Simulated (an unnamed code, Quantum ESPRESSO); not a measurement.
# Ga2SSe, 1 layer: response to a perpendicular field, part 6 of 6

Aim: how Ga2SSe, 1 layer screens a field along its normal, and what the field does to its bands.

Quantum ESPRESSO 7.5; plane-wave DFT, RPBE, GBRV ultrasoft pseudopotentials made under PBE; geometry and cross-check by the unnamed code with PAW datasets.

So far. Step 14 (Valence density): The density integrates to 50.000 electrons, as the 50 of the input ask. Step 19 (Cross-check with the unnamed code: field 0.1 V/Å): At 0.1 V/Å the unnamed code's dipole is 0.0256 e Å against 0.0250 from pw.x, under another functional.

## (22) Ground state, with K_POINTS = [4, 4, 1] and conv_thr = 1e-05

A sensitivity test on the input.

Level of this step: plane-wave DFT, RPBE, GBRV ultrasoft pseudopotentials made under PBE (Quantum ESPRESSO 7.5). input_dft overrides the functional of the files.

f1.w0.in

```
&control
  prefix = 'f1.w0'
  outdir = './out'
  pseudo_dir = './pseudo'
  calculation = 'scf'
  tprnfor = .true.
  tefield = .true.
  dipfield = .true.
/
&system
  ibrav = 0
  nat = 4
  ntyp = 3
  ecutwfc = 40
  ecutrho = 200
  input_dft = 'rpbe'
  occupations = 'smearing'
  smearing = 'fd'
  degauss = 0.004
  edir = 3
  emaxpos = 0.97
  eopreg = 0.04
  eamp = 0.00194469
/
&electrons
  conv_thr = 1e-05
  mixing_beta = 0.4
  electron_maxstep = 120
  mixing_mode = 'plain'
/
ATOMIC_SPECIES
  Se  78.9710  se_pbe_v1.uspp.F.UPF
  Ga  69.7230  ga_pbe_v1.4.uspp.F.UPF
  S   32.0600  s_pbe_v1.4.uspp.F.UPF
CELL_PARAMETERS angstrom
  3.72138678049363 -0.00000000000000 0.00000000000000
  -1.86069339024682 3.22281548921507 0.00000000000000
  0.00000000000000 0.00000000000000 21.47967529860000
ATOMIC_POSITIONS crystal
  Se  0.333333333333 0.666666666667 0.392157510541
  Ga  -0.000000000000 -0.000000000000 0.448568821005
  Ga  -0.000000000000 -0.000000000000 0.563530160454
  S   0.333333333333 0.666666666667 0.612006337900
K_POINTS automatic
  4 4 1 0 0 0
```

Command:

```bash
$ OMP_NUM_THREADS=1 mpirun -n 4 pw.x -nk 1 -in f1.w0.in > f1.w0.out
```

Log:

```text
[banner, memory and clock lines left out]
Program PWSCF v.7.5 starts
[citation notice left out]

[...]
bravais-lattice index     =            0
     lattice parameter (alat)  =       7.0324  a.u.
     unit-cell volume          =    1738.4595 (a.u.)^3
     number of atoms/cell      =            4
     number of atomic types    =            3
     number of electrons       =        50.00
     number of Kohn-Sham states=           30
     kinetic-energy cutoff     =      40.0000  Ry
     charge density cutoff     =     200.0000  Ry
     scf convergence threshold =      1.0E-05
     mixing beta               =       0.4000
     number of iterations used =            8  plain     mixing
     Exchange-correlation= RPBE
                           (   1   4  44   4   0   0   0)

[...]
PseudoPot. # 1 for Se read from file:
     ./pseudo/se_pbe_v1.uspp.F.UPF
     Pseudo is Ultrasoft + core correction, Zval =  6.0
     Generated by new atomic code, or converted to UPF format
     Using radial grid of  877 points,  6 beta functions with:
                l(1) =   0
                l(2) =   0
                l(3) =   1
                l(4) =   1
                l(5) =   2
                l(6) =   2
     Q(r) pseudized with  8 coefficients,  rinner =    1.300   1.300   1.300
                                                       1.300   1.300

     PseudoPot. # 2 for Ga read from file:
     ./pseudo/ga_pbe_v1.4.uspp.F.UPF
     Pseudo is Ultrasoft + core correction, Zval = 19.0
     Generated by new atomic code, or converted to UPF format
     Using radial grid of  871 points,  6 beta functions with:
                l(1) =   0
                l(2) =   0
                l(3) =   1
                l(4) =   1
                l(5) =   2
                l(6) =   2
     Q(r) pseudized with  8 coefficients,  rinner =    1.250   1.250   1.250
                                                       1.250   1.250

     PseudoPot. # 3 for S  read from file:
     ./pseudo/s_pbe_v1.4.uspp.F.UPF
     Pseudo is Ultrasoft + core correction, Zval =  6.0
     Generated by new atomic code, or converted to UPF format
     Using radial grid of  907 points,  6 beta functions with:
                l(1) =   0
                l(2) =   0
                l(3) =   1
                l(4) =   1
                l(5) =   2
                l(6) =   2
     Q(r) pseudized with  8 coefficients,  rinner =    1.300   1.300   1.300
                                                       1.300   1.300

     atomic species   valence    mass     pseudopotential
     Se                6.00    78.97100     Se( 1.00)
     Ga               19.00    69.72300     Ga( 1.00)
     S                 6.00    32.06000     S ( 1.00)

     No symmetry found

[...]
number of k points=    10  Fermi-Dirac smearing, width (Ry)=  0.0040
[...]
Dense  grid:    83043 G-vectors     FFT dimensions: (  32,  32, 192)

     Smooth grid:    59425 G-vectors     FFT dimensions: (  30,  30, 180)

     Initial potential from superposition of free atoms

     starting charge      47.9999, renormalised to      50.0000

     negative rho (up, down):  2.591E-03 0.000E+00

     Adding external electric field

     Computed dipole along edir(3) :
        Dipole                0.0804 Ry au,          0.2042 Debye
        Dipole field          0.0006 Ry au,

        E field amplitude [Ha a.u.]:  1.9447E-03
        Potential amp.        0.1063 Ry
        Total length         38.9671 bohr

     Starting wfcs are   32 randomized atomic wfcs

     Self-consistent Calculation

     iteration #  1     ecut=    40.00 Ry     beta= 0.40
     Davidson diagonalization with overlap
     ethr =  1.00E-02,  avg # of iterations =  3.9

     negative rho (up, down):  1.445E-03 0.000E+00

     Adding external electric field

     Computed dipole along edir(3) :
        Dipole                0.1733 Ry au,          0.4404 Debye
        Dipole field          0.0013 Ry au,

        E field amplitude [Ha a.u.]:  1.9447E-03
        Potential amp.        0.0540 Ry
        Total length         38.9671 bohr

     total energy              =    -896.03311307 Ry
     estimated scf accuracy    <       8.36267571 Ry

     iteration #  2     ecut=    40.00 Ry     beta= 0.40
[...]
negative rho (up, down):  1.068E-03 0.000E+00

[...]
Dipole               -0.2578 Ry au,         -0.6554 Debye
[...]
E field amplitude [Ha a.u.]:  1.9447E-03
[...]
total energy              =    -898.59930836 Ry
     estimated scf accuracy    <       1.23725010 Ry

     iteration #  3     ecut=    40.00 Ry     beta= 0.40
[...]
negative rho (up, down):  7.844E-04 0.000E+00

[...]
Dipole                0.2976 Ry au,          0.7564 Debye
[...]
E field amplitude [Ha a.u.]:  1.9447E-03
[...]
total energy              =    -898.81078186 Ry
     estimated scf accuracy    <       0.39704586 Ry

     iteration #  4     ecut=    40.00 Ry     beta= 0.40
[...]
negative rho (up, down):  6.361E-04 0.000E+00

[...]
Dipole                0.0230 Ry au,          0.0584 Debye
[...]
E field amplitude [Ha a.u.]:  1.9447E-03
[...]
total energy              =    -898.85731466 Ry
     estimated scf accuracy    <       0.11915624 Ry

     iteration #  5     ecut=    40.00 Ry     beta= 0.40
[...]
negative rho (up, down):  5.805E-04 0.000E+00

[...]
Dipole                0.0441 Ry au,          0.1121 Debye
[...]
E field amplitude [Ha a.u.]:  1.9447E-03
[...]
total energy              =    -898.86583689 Ry
     estimated scf accuracy    <       0.01393843 Ry

     iteration #  6     ecut=    40.00 Ry     beta= 0.40
[...]
negative rho (up, down):  5.245E-04 0.000E+00

[...]
Dipole                0.0442 Ry au,          0.1124 Debye
[...]
E field amplitude [Ha a.u.]:  1.9447E-03
[...]
total energy              =    -898.86834438 Ry
     estimated scf accuracy    <       0.00359923 Ry

     iteration #  7     ecut=    40.00 Ry     beta= 0.40
[...]
negative rho (up, down):  4.958E-04 0.000E+00

[...]
Dipole                0.0471 Ry au,          0.1198 Debye
[...]
E field amplitude [Ha a.u.]:  1.9447E-03
[...]
total energy              =    -898.86840056 Ry
     estimated scf accuracy    <       0.00044600 Ry

     iteration #  8     ecut=    40.00 Ry     beta= 0.40
[...]
negative rho (up, down):  4.783E-04 0.000E+00

[...]
Dipole                0.0463 Ry au,          0.1178 Debye
[...]
E field amplitude [Ha a.u.]:  1.9447E-03
[...]
total energy              =    -898.86860151 Ry
     estimated scf accuracy    <       0.00006621 Ry

     iteration #  9     ecut=    40.00 Ry     beta= 0.40
[...]
negative rho (up, down):  4.682E-04 0.000E+00

[...]
Dipole                0.0458 Ry au,          0.1163 Debye
[...]
E field amplitude [Ha a.u.]:  1.9447E-03
[...]
total energy              =    -898.86860155 Ry
     estimated scf accuracy    <       0.00002352 Ry

     iteration # 10     ecut=    40.00 Ry     beta= 0.40
[...]
negative rho (up, down):  4.522E-04 0.000E+00

[...]
Dipole                0.0469 Ry au,          0.1193 Debye
[...]
E field amplitude [Ha a.u.]:  1.9447E-03
[...]
End of self-consistent calculation

          k = 0.0000 0.0000 0.0000 (  7407 PWs)   bands (ev):

   -95.3782 -95.3782 -95.3387 -95.2408 -95.2408 -95.1924 -15.8774 -15.7773
   -15.7773 -15.7085 -15.7085 -15.6148 -15.6148 -15.5278 -15.5018 -15.5018
   -14.7686 -14.4907  -7.4761  -4.8030  -2.7048  -2.7048  -1.8116  -1.8116
    -1.6565   0.5604   1.7286   3.4207   3.4210   4.7643

          k = 0.0000 0.2887 0.0000 (  7424 PWs)   bands (ev):

   -95.3784 -95.3782 -95.3388 -95.2410 -95.2408 -95.1925 -15.9275 -15.8220
   -15.7680 -15.7628 -15.6999 -15.6986 -15.5915 -15.5375 -15.5045 -15.4384
   -14.1229 -13.9215  -7.3626  -5.6286  -4.5192  -3.6803  -3.3196  -2.5508
    -1.6988   1.4266   1.6644   3.6577   3.8893   4.3633

[...]
the Fermi energy is    -0.5118 ev

!    total energy              =    -898.86860712 Ry
     estimated scf accuracy    <       0.00000057 Ry
     smearing contrib. (-TS)   =      -0.00000000 Ry
     internal energy E=F+TS    =    -898.86860712 Ry

     The total energy is F=E-TS. E is the sum of the following terms:
     one-electron contribution =   -3466.14869980 Ry
     hartree contribution      =    1735.04588724 Ry
     xc contribution           =    -135.58487471 Ry
     ewald contribution        =     967.81924672 Ry
     electric field correction =      -0.00016658 Ry

     convergence has been achieved in  10 iterations

     negative rho (up, down):  4.522E-04 0.000E+00

     Forces acting on atoms (cartesian axes, Ry/au):

     atom    1 type  1   force =     0.00001380    0.00001042   -0.00799462
     atom    2 type  2   force =     0.00003083   -0.00003826    0.00042367
     atom    3 type  2   force =    -0.00005477    0.00001626    0.00339105
     atom    4 type  3   force =     0.00001014    0.00001158    0.00417990

     Total force =     0.009647     Total SCF correction =     0.003727
     SCF correction compared to forces is large: reduce conv_thr to get better values

[...]
```

Hardware: 4 MPI ranks of Arm Neoverse N1, shared host.

The changed values were drawn from a wide range, not chosen for quality; the comparison shows what they did here together.

Beside the run it was changed from:

| quantity | this run | unchanged run | difference |
| --- | --- | --- | --- |
| dipole along the normal (e·Å) | 0.02484 | 0.02502 | -1.9e-4 |
| free energy (eV) | -12229.73 | -12229.83 | 0.10 |
| SCF iterations | 10 | 8 |  |

The free energy moves by +26 meV an atom.

This run starts from superposed atoms, the unchanged one from a saved density, so their iteration counts don't compare.

The physical values in this table move by up to 0.75 %.

## (23) A check by hand

α = Δp/E = (0.02502 − (-0.01832)) e Å / 0.1 V/Å = 0.4335 e Å²/V; times e/(4πε₀) = 14.40 V Å this is 6.242 Å³. With A = 11.993 Å², 4πα/A = 6.540 Å.

## (24) What came out

| Quantity | Value |
| --- | --- |
| polarisability along the normal, a cell | 6.24 Å³ |
| sheet polarisability 4πα/A | 6.54 Å |
| dipole without a field | -0.0183 e·Å |
| Kohn-Sham ionisation potential, upper face | 6.07 eV |
| gap along the path at 0 V/Å | 2.12 eV |
| gap along the path at 0.2 V/Å | 2.12 eV |
| gap along the path at 0.3 V/Å | 2.12 eV |

The sheet answers a field with a polarisability of 6.24 Å³ a cell, or 4πα/A = 6.54 Å (RPBE, GBRV ultrasoft (made under PBE)). In pw.x the dipole follows the field linearly over the range tried. A perfect conductor 6.54 Å thick would screen alike; the outer atoms lie 4.72 Å apart. At 0.1 V/Å the sheet takes 0.654 eV off the potential drop. At 0.2 V/Å the gap along the path is unchanged within 0.01 eV. Quantum ESPRESSO and the unnamed code give 6.242 and 6.258 Å³ for the polarisability (pw.x from 0 and 0.1 V/Å, the unnamed code from ±0.1 V/Å, under PBE), which agree. The ions stay at their zero-field places, so this is the electrons' response alone. Semilocal gaps are too small, and in strong fields empty levels can belong to the vacuum. Spin-orbit coupling is left out; depending on the atoms that carry the levels of interest, it can split and shift them by tens to hundreds of meV.

[Logs are printed without paths, hosts, clocks, repeated set-up lines and the standing remarks that a program may print on its own settings, such as how far it seeks lower states.]

[Hosts, paths, dates, database ids (printed as entryN), source tags and the programs' standing remarks are cut or masked in the printed files.]

[Maps of the electrostatic potential energy from the unnamed code leave out the sawtooth potential of an applied field or a dipole correction, so their vacuum need not be flat; planar profiles and work functions include it.]
